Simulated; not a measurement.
# From contact to tunnelling in a linear Zr-Br chain, part 5 of 5

How fast does the current decay across a gap in a linear Zr-Br chain?

DFT PBE, plane waves, PAW; relaxation of a chain's period (the session's first sound run).

So far, conductance of the junction (G₀): step 4 (transmission, stretch of the bond -0.2 Å) 0.935; step 9 (stretch of the bond 1.8 Å) 0.0266; step 11 (stretch of the bond 2.5 Å) 0.00428; step 12 (stretch of the bond 3.3 Å) 5.5e-4; step 13 (stretch of the bond 4.2 Å) 5.6e-5.

### 16. The same system on other settings: output.transmission.temperature = 77.0

This step: DFT PBE, plane waves, PAW; transmission of a junction in a chain; changed: output.transmission.temperature = 77.0.

The atoms of the transmission run (1.2 Å) are kept and the input is varied, to see whether the result depends on it.

File input.yaml:

```yaml
crystal:
  lattice:
    - [7.5, 0.0, 0.0]
    - [0.0, 7.5, 0.0]
    - [0.0, 0.0, 32.5808400514]
  atoms:
    - { symbol: Zr, position: [0.5, 0.5, 0.0], spin: 1.3 }
    - { symbol: Br, position: [0.5, 0.5, 0.080264045] }
    - { symbol: Zr, position: [0.5, 0.5, 0.16052809], spin: 1.3 }
    - { symbol: Br, position: [0.5, 0.5, 0.240792134] }
    - { symbol: Zr, position: [0.5, 0.5, 0.321056179], spin: 1.3 }
    - { symbol: Br, position: [0.5, 0.5, 0.401320224] }
    - { symbol: Zr, position: [0.5, 0.5, 0.518415731], spin: 1.3 }
    - { symbol: Br, position: [0.5, 0.5, 0.598679776] }
    - { symbol: Zr, position: [0.5, 0.5, 0.678943821], spin: 1.3 }
    - { symbol: Br, position: [0.5, 0.5, 0.759207866] }
    - { symbol: Zr, position: [0.5, 0.5, 0.83947191], spin: 1.3 }
    - { symbol: Br, position: [0.5, 0.5, 0.919735955] }
magnetization:
  spin_polarized: true
kpoints:
  mp_grid: { grid: [1, 1, 4] }
scf:
  occupations: { method: fermi_dirac, width: 0.05 }
hamiltonian:
  xc: pbe
output:
  transmission:
    e_range: [-2, 2]
    de: 0.035
    kmesh: [1, 1]
    reduced_basis: true
    leads: [[10, 0]]
    temperature: 77.0
  dos: { projected: true, e_range: [-4, 3] }
  write_potential: true
  write_density: true
  volumetric_format: npy
```

Launch:

```console
$ dft run input.yaml --threads 4 --pin off --max-ram 8192MiB --backend cpu --events-out ev --progress --plain --runs-dir out
```

Numbers of over 12 decimals in the logs are rounded to 6 here.

The log of the run:

```text
[...]
Crystal: 12 atoms, lattice volume = 1832.672 Å³
Basis set: ecut = 420 eV, 35805 PW (Γ)
Bands: 74, of which v1, the nominal top of the filled ones, is band 57 counted from 1 (56 counted from 0)
Symmetry: 8 space group operations
[...]
k-points: 3 of 4 (time reversal used)
[...]
Starting moments: Σ|m| = 7.8 μB on 6 of 12 sites
[...]
SCF iter  16: F=-41789.835012 eV  HF=-41789.835012 eV  |F-HF|=1.53e-8  |Δ(HF+E_count)|=   5.14e-9  Δρ=3.17e-7 (↑3.17e-7 ↓8.79e-8)  dr2=1.75e-8  dr2_m=3.71e-10  M=17.999 μB ∫|m|=18.461 μB  ethr=2.09e-11  ⟨swp⟩=3.5  Hψ=1199  notcnv=0
SCF 1, on 74 bands, converged in 16 iterations: F = -41789.835012 eV; the run's SCF on all bands comes behind
[...]
SCF converged after 16 iterations
Magnetization: 17.9994 μB (65.9997 up, 48.0003 down)
Absolute magnetization: 18.4621 μB (∫|ρ↑−ρ↓|, with the PAW one-centre terms)
[...]
Per-site moments (μB) at R_I (Å): [(1.294739, 1.078716), (-0.024421, 1.078716), (1.316746, 1.078716), (-0.031530, 1.078716), (1.195539, 1.078716), (-0.019649, 1.078716), (1.420162, 1.078716), (-0.028754, 1.078716), (1.293640, 1.078716), (-0.022691, 1.078716), (1.310896, 1.078716), (-0.027890, 1.078716)]
Free energy (F): -41789.835012 eV
[...]
Internal energy: -41789.697304 eV  (E = F + TS)
E sigma→0 (E₀):  -41789.766158 eV
Entropy (-TS):   -0.137709 eV (-11.476 meV/atom)
Fermi energy:    -1.045332 eV
[...]
--- Band table (eV; the first three rows and the last of 6) ---
  k-point 0 ↑: bands = [... 53 lower, -1.8694, -1.5666, -1.5450, -1.5413, -1.5413, -1.5288, -1.5132, -1.5018, ... 13 higher]
  k-point 1 ↑: bands = [... 53 lower, -1.8704, -1.5666, -1.5454, -1.5350, -1.5350, -1.5277, -1.5146, -1.5010, ... 13 higher]
  k-point 2 ↑: bands = [... 53 lower, -1.8716, -1.5665, -1.5457, -1.5277, -1.5277, -1.5265, -1.5161, -1.5004, ... 13 higher]
  k-point 2 ↓: bands = [... 53 lower, -0.2335, -0.1464, -0.1464, -0.0125, -0.0125, 0.2889, 0.2928, 0.2928, ... 13 higher]
Bands: 80, of which v1, the nominal top of the filled ones, is band 57 counted from 1 (56 counted from 0)
[...]
SCF iter   3: F=-41789.835013 eV  HF=-41789.835013 eV  |F-HF|=3.38e-8  |Δ(HF+E_count)|=   1.92e-9  Δρ=5.42e-7 (↑5.42e-7 ↓7.99e-8)  dr2=3.76e-8  dr2_m=1.30e-9  M=17.999 μB ∫|m|=18.461 μB  ethr=4.88e-12  ⟨swp⟩=5.7  Hψ=1506  notcnv=0
SCF 2 converged in 3 iterations: F = -41789.835013 eV  dr2 = 3.76e-8
transmission: 82 of 492 steps passed
transmission: 123 of 492 steps passed
[...]
transmission: 492 of 492 steps passed
Symmetry: 4 space group operations
[...]
SCF iter   4: F=—  HF=-41789.829347 eV  |F-HF|=—  |Δ(HF+E_count)|=   1.36e-1  Δρ=2.93e-3 (↑2.93e-3 ↓1.63e-4)  dr2=2.20e0  dr2_m=3.55e-2  M=17.999 μB ∫|m|=18.477 μB  ethr=1.20e-6  ⟨swp⟩=1.0  Hψ=1978  notcnv=0
[...]
SCF converged after 19 iterations (16 of them on 74 bands)
Magnetization: 17.9994 μB (65.9997 up, 48.0003 down)
Absolute magnetization: 18.4621 μB (∫|ρ↑−ρ↓|, with the PAW one-centre terms)
[...]
Per-site moments (μB) at R_I (Å): [(1.294720, 1.078716), (-0.024422, 1.078716), (1.316749, 1.078716), (-0.031529, 1.078716), (1.195580, 1.078716), (-0.019648, 1.078716), (1.420150, 1.078716), (-0.028754, 1.078716), (1.293628, 1.078716), (-0.022691, 1.078716), (1.310900, 1.078716), (-0.027890, 1.078716)]
Free energy (F): -41789.835013 eV
[...]
Internal energy: -41789.697302 eV  (E = F + TS)
E sigma→0 (E₀):  -41789.766157 eV
Entropy (-TS):   -0.137710 eV (-11.476 meV/atom)
Fermi energy:    -1.045342 eV
[...]
--- Band table (eV; the first three rows and the last of 6) ---
  k-point 0 ↑: bands = [... 53 lower, -1.8694, -1.5666, -1.5450, -1.5413, -1.5413, -1.5288, -1.5133, -1.5018, ... 19 higher]
  k-point 1 ↑: bands = [... 53 lower, -1.8705, -1.5666, -1.5454, -1.5351, -1.5351, -1.5277, -1.5147, -1.5010, ... 19 higher]
  k-point 2 ↑: bands = [... 53 lower, -1.8716, -1.5665, -1.5457, -1.5277, -1.5277, -1.5265, -1.5161, -1.5004, ... 19 higher]
  k-point 2 ↓: bands = [... 53 lower, -0.2335, -0.1464, -0.1464, -0.0125, -0.0125, 0.2889, 0.2928, 0.2928, ... 19 higher]
--- Transmission ---
  basis      : 497 plane waves across, 41 finite elements along
  points     : 1, standing for a mesh of 1 x 1
[...]
channels       : 2.000000e0 up, 0.000000e0 down
    conductance    : none, the energies end too early or step too widely for 77 K: set another output.transmission.e_range or a lower de, or, where they end at an eighth of basis.ecutwfc, a higher one
    slowest decay  : 0.2552 /Å at (0.0000, 0.0000)
  junction   : crystal 0 to crystal 0, 3.22 to 30.58 Å
    transmission   : 2.592631e-1 up, 0.000000e0 down
[...]
```

It took 3.4 min on 4 threads of Intel Xeon Platinum 8488C (Sapphire Rapids), shared host; peak memory 3.4 GiB; 12 min of CPU time.

Numbers from this step:

```
energy at zero smearing                                     : -41789.7662 eV
absolute moment                                             : 18.46 μB
transmission at the energy nearest the Fermi level, spin up : 0.2593
step of the lead's Hamiltonian                              : 88.7 meV
```

Table of transmission by energy, zero at the Fermi level:

```tsv
energy (eV)	spin up	spin down
-2.00	0	0
-1.90	0	0
-1.79	0	0
-1.69	0	0
-1.58	0	0
-1.48	0	0
-1.37	0	0
-1.23	0	0
-1.12	0	0
-1.02	0.0437	0
-0.95	0.411	0
-0.92	0.342	0
-0.81	0	0
-0.70	0	0
-0.60	0	0
-0.49	0.0838	0
-0.39	0.153	0
-0.28	0.199	0
-0.18	0.231	0
-0.07	0.251	0
-0.01	0.259	0
0.07	0.264	0
0.17	0.266	0
0.28	0.265	0
0.38	0.262	0
0.48	0.259	0.0545
0.59	0.256	0.257
0.69	0.251	0.364
0.80	0.241	0.825
0.91	0.212	0.0479
1.01	0.0786	0.217
1.11	0	0.307
1.22	0.0312	0.283
1.36	0.119	0.263
1.47	0.174	0.288
1.57	0.225	0.348
1.68	0.274	0.456
1.78	0.320	0.456
1.89	0.363	0.438
1.99	0.403	0.410
```

Site moment by atom:

```tsv
atom	site moment (μB)
Zr1	1.29
Br2	-0.02
Zr3	1.32
Br4	-0.03
Zr5	1.20
Br6	-0.02
Zr7	1.42
Br8	-0.03
Zr9	1.29
Br10	-0.02
Zr11	1.31
Br12	-0.03
```

It took 3.4 min against 2.8 min for the run it varies; the program gives no conductance for this window, step and temperature, so that result is lost.

The total moment, absolute moment, transmission at the energy nearest the Fermi level, spin up and channels at the energy nearest the Fermi level, spin up stay within 0.2 % plus 0.001 of the run it varies.

### 17. The same system on other settings

This step: DFT PBE, plane waves, PAW; transmission of a junction in a chain; changed: kpoints.mp_grid.grid = [1, 1, 3], scf.occupations.method = "cold", scf.occupations.width = 0.15, kpoints.mp_grid.shift = [0.0, 0.0, 0.5].

The atoms of the transmission run (1.2 Å) are kept and the input is varied, to see whether the result depends on it.

Changes to input.yaml since step 16:

```diff
@@ -21,5 +21,5 @@
 kpoints:
-  mp_grid: { grid: [1, 1, 4] }
+  mp_grid: { grid: [1, 1, 3], shift: [0.0, 0.0, 0.5] }
 scf:
-  occupations: { method: fermi_dirac, width: 0.05 }
+  occupations: { method: cold, width: 0.15 }
 hamiltonian:
@@ -33,3 +33,2 @@
     leads: [[10, 0]]
-    temperature: 77.0
   dos: { projected: true, e_range: [-4, 3] }
```

The log of the run:

```text
[...]
Crystal: 12 atoms, lattice volume = 1832.672 Å³
Basis set: ecut = 420 eV, 35805 PW (Γ)
Bands: 74, of which v1, the nominal top of the filled ones, is band 57 counted from 1 (56 counted from 0)
Symmetry: 8 space group operations
[...]
k-points: 2 of 3 (time reversal used)
[...]
Starting moments: Σ|m| = 7.8 μB on 6 of 12 sites
[...]
SCF iter   1: F=—  HF=-41787.649403 eV  |F-HF|=—  |Δ(HF+E_count)|=         —  Δρ=6.75e-3 (↑6.75e-3 ↓6.41e-3)  dr2=2.68e0  dr2_m=3.78e-1  M=12.849 μB ∫|m|=12.998 μB  β_m=0.30  ethr=2.36e-3  ⟨swp⟩=1.0  Hψ=3573  notcnv=0
[...]
automatic band count: the SCF goes on with 87 bands, as 74 were too few: the levels above may hold too much charge
[...]
SCF iter   2: F=—  HF=-41787.923479 eV  |F-HF|=—  |Δ(HF+E_count)|=   2.74e-1  Δρ=6.56e-3 (↑6.56e-3 ↓5.14e-3)  dr2=1.36e0  dr2_m=3.82e-1  M=14.247 μB ∫|m|=14.447 μB  β_m=0.65  ethr=2.35e-3  ⟨swp⟩=3.0  Hψ=595  notcnv=0  defer=3
[...]
SCF iter   9: F=—  HF=-41789.790003 eV  |F-HF|=—  |Δ(HF+E_count)|=         —  Δρ=6.18e-4 (↑6.18e-4 ↓1.15e-5)  dr2=1.68e-2  dr2_m=1.61e-3  M=18.000 μB ∫|m|=18.455 μB  β_m=0.96  ethr=9.28e-8  ⟨swp⟩=2.0  Hψ=558  notcnv=0  defer=51
[...]
iteration 9: the input's own smearing fills from here on; a Gaussian of 0.15 eV has filled iterations ahead of it
SCF iter  10: F=—  HF=-41789.792033 eV  |F-HF|=—  |Δ(HF+E_count)|=   2.03e-3  S|Δr|=    0.00e0  Δρ=6.83e-4 (↑6.83e-4 ↓1.77e-4)  dr2=5.35e-2  dr2_m=1.25e-3  M=18.000 μB ∫|m|=18.453 μB  β_m=0.98  ethr=9.28e-8  ⟨swp⟩=3.0  Hψ=621  notcnv=0  defer=51  recentre
[...]
SCF iter  31: F=-41789.790785 eV  HF=-41789.790785 eV  |F-HF|=2.98e-8  |Δ(HF+E_count)|=  1.82e-10  S|Δr|=    0.00e0  Δρ=4.04e-7 (↑4.04e-7 ↓1.24e-7)  dr2=3.23e-8  dr2_m=6.63e-10  M=18.000 μB ∫|m|=18.462 μB  ethr=8.77e-11  ⟨swp⟩=42.0  Hψ=1660  notcnv=0
SCF 1 converged in 31 iterations: F = -41789.790785 eV  dr2 = 3.23e-8
[...]
transmission: 82 of 492 steps passed
transmission: 123 of 492 steps passed
[...]
transmission: 492 of 492 steps passed
Bands: 87, of which v1, the nominal top of the filled ones, is band 57 counted from 1 (56 counted from 0)
[...]
SCF iter  10: F=-41789.818703 eV  HF=-41789.818773 eV  |F-HF|=6.95e-5  |Δ(HF+E_count)|=   1.25e-6  Δρ=3.17e-5 (↑3.17e-5 ↓1.02e-5)  dr2=8.46e-5  dr2_m=5.60e-6  M=18.000 μB ∫|m|=18.460 μB  ethr=8.77e-8  ⟨swp⟩=1.0  Hψ=712  notcnv=0
SCF 2 converged in 10 iterations: F = -41789.818703 eV  dr2 = 8.46e-5
Symmetry: 4 space group operations
[...]
SCF iter   4: F=—  HF=-41789.938308 eV  |F-HF|=—  |Δ(HF+E_count)|=   2.83e-1  Δρ=7.43e-3 (↑7.43e-3 ↓1.84e-4)  dr2=1.06e1  dr2_m=2.26e-1  M=18.000 μB ∫|m|=18.504 μB  ethr=1.33e-6  ⟨swp⟩=1.0  Hψ=1207  notcnv=0
[...]
this state was not tested for a lower state beside it, because cold or Methfessel-Paxton smearing, or corrected tetrahedra, fill the levels in a way that the test cannot read (fill_not_monotonic; see scf.lower_state_search)
SCF converged after 31 iterations
Magnetization: 18.0000 μB (66.0000 up, 48.0000 down)
Absolute magnetization: 18.4641 μB (∫|ρ↑−ρ↓|, with the PAW one-centre terms)
[...]
Per-site moments (μB) at R_I (Å): [(1.294680, 1.078716), (-0.024599, 1.078716), (1.316841, 1.078716), (-0.031658, 1.078716), (1.195081, 1.078716), (-0.019545, 1.078716), (1.420094, 1.078716), (-0.028985, 1.078716), (1.293556, 1.078716), (-0.022397, 1.078716), (1.310376, 1.078716), (-0.027767, 1.078716)]
Free energy (F): -41789.790785 eV
[...]
Internal energy: -41789.723960 eV  (E = F + TS)
E sigma→0 (E₀):  -41789.768510 eV
Entropy (-TS):   -0.066825 eV (-5.569 meV/atom)
Fermi energy:    -1.029802 eV
Step filling:    the computed levels leave a gap of 0.0831 eV = 0.6 smearing widths at the electron count; against every level under it full and every level over it empty, smearing changes F+E_penalty+E_count by -16.343 meV and its σ→0 estimate by +5.932 meV
[...]
--- Band table (eV) ---
  k-point 0 ↑: bands = [... 53 lower, -1.8670, -1.5719, -1.5492, -1.5394, -1.5394, -1.5312, -1.5190, -1.5043, ... 26 higher]
  k-point 1 ↑: bands = [... 53 lower, -1.8685, -1.5718, -1.5497, -1.5293, -1.5290, -1.5290, -1.5212, -1.5035, ... 26 higher]
  k-point 0 ↓: bands = [... 53 lower, -0.2135, -0.1536, -0.1536, 0.0232, 0.0232, 0.2384, 0.2384, 0.2815, ... 26 higher]
  k-point 1 ↓: bands = [... 53 lower, -0.2346, -0.1440, -0.1440, -0.0090, -0.0090, 0.2815, 0.2955, 0.2955, ... 26 higher]
--- Transmission ---
  basis      : 497 plane waves across, 41 finite elements along
  points     : 1, standing for a mesh of 1 x 1
[...]
filled         : 17.3 meV under the level at which it is neutral
    channels       : 2.000000e0 up, 0.000000e0 down
[...]
slowest decay  : 0.2547 /Å at (0.0000, 0.0000)
  junction   : crystal 0 to crystal 0, 3.22 to 30.58 Å
    transmission   : 2.673744e-1 up, 0.000000e0 down
[...]
conductance    : 1.8379e13 S/m² at 300 K (1.8363e13 on every other energy)
[...]
resistance     : 4.7440e-2 Ω µm² beyond half of each lead's own
```

It took 3.1 min on 4 threads; peak memory 3.2 GiB; 11 min of CPU time.

The run finished with changed settings (kpoints.mp_grid.grid = [1, 1, 3], scf.occupations.method = "cold", scf.occupations.width = 0.15 and kpoints.mp_grid.shift = [0.0, 0.0, 0.5]); it serves as a test.

### 18. Summary of results

| Quantity | Value |
| --- | --- |
| conductance, bond stretched by -0.2 Å | 0.935 G₀ |
| conductance, bond stretched by 0.3 Å | 0.843 G₀ |
| conductance, bond stretched by 0.7 Å | 0.431 G₀ |
| conductance, bond stretched by 1.2 Å | 0.129 G₀ |
| conductance, bond stretched by 1.8 Å | 0.0266 G₀ |
| conductance, bond stretched by 2.5 Å | 0.00428 G₀ |
| conductance, bond stretched by 3.3 Å | 5.5e-4 G₀ |
| conductance, bond stretched by 4.2 Å | 5.6e-5 G₀ |
| mean slope of −ln G over the 4 widest gaps | 2.56 per Å, one decade in 0.90 Å |

What this shows: The conductance falls from 0.935 G₀ to 5.6e-5 G₀ as the bond goes from -0.2 to 4.2 Å of stretch. If the last points tunnel through a flat barrier, the slope of 2.56 per Å, fitted over the 4 widest gaps, answers to an apparent barrier of 6.3 eV; this is no work function, since the chain's confinement and orbital character enter. The other bonds were kept at the relaxed length, so the jump to contact of a real chain is absent. Transport is coherent and elastic here: the atoms are frozen, so scattering by vibrations plays no part. No search over magnetic orders was made; another may lie lower. In 8 runs the program finds the step of the lead's Hamiltonian too large, so longer leads may change the transmission. One term of the program's error estimate for a conductance, of a junction or of the perfect wire, reaches 20 % in this session.

[Logs are printed without paths, hosts, clocks, repeated set-up lines and the standing remarks that a program may print on its own settings, such as how far it seeks lower states.]

[Hosts, paths, dates, database ids (printed as entryN), source tags and the programs' standing remarks are cut or masked in the printed files.]
